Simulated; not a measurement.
Computed results, one entry a study.

### 1T-TiS2 zigzag nanoribbon, bare edges (84 atoms): cost and accuracy of settings

The cell holds 84 atoms: 30 Ti and 54 S. Cell: a = 10.230 Å, b = 38.578 Å, c = 14.860 Å, α = 90.0°, β = 90.0°, γ = 90.0°. It derives from TiS2 (1T-TiS2). 1T-TiS2 (a = 3.41 A), rectangular cell with x along the zigzag direction; strip 27 A wide, 3 periods, 12 A of vacuum; not relaxed, displaced by a Gaussian of 0.02 A. Vacuum lies along b and c. The structure's axis is a.

| Property | Result |
| --- | --- |
| method | Kohn-Sham DFT, PBE, PAW (set soft_2), plane waves (and 1 further level or step) |
| program | unnamed code |
| settings of one run | cutoff 420 eV, 1×1×1 k-mesh, Gaussian occupations, smearing width 0.05 eV |
| cost | 4 runs, 6 min in all on 8 threads of Arm Neoverse V2, shared host (the runs of this entry) |
| notes | One k-point samples the zone, so gaps and level spacings can miss the band edges. The program’s warnings: xc potential rough in thin density. At 84 atoms the run with support functions low takes roughly 4.3 times the time of plane waves (whose run also made extra analyses, so the like-for-like ratio is larger), in 37 SCF cycles against 14. The geometry was built by rule, was displaced at random and isn’t relaxed at this level: its force components are 0.65 eV/Å r.m.s. Beside vacuum, support functions can miss their usual error bounds without a warning. The main run has no spin polarisation, so moments on Ti can’t form in it, and no Hubbard term. Sampling is at Γ alone, for a cell whose periodic width is 10 Å, which is coarse for a cell with partly filled levels. |
| free energy per atom | -1473.7299 eV/atom |
| r.m.s. force component | 0.6509 eV/Å |
| wall time of the 4 DFT runs | 6 min |

No finished run tests a higher cutoff or a denser k-mesh on its own, so convergence there is open, and in a cell without a clear gap sampling can be the largest error. Of the numerical variants, support functions low (0.064 %) stays within 1 % of the reference; cutoff 250 eV (8.4 %) lies over 1 %. Accuracy low had no effect here: forces stay within 0.002 meV/Å and the energy within 0.002 meV/atom.

[Hosts, paths, dates, database ids (printed as entryN), source tags and the programs' standing remarks are cut or masked in the printed files.]
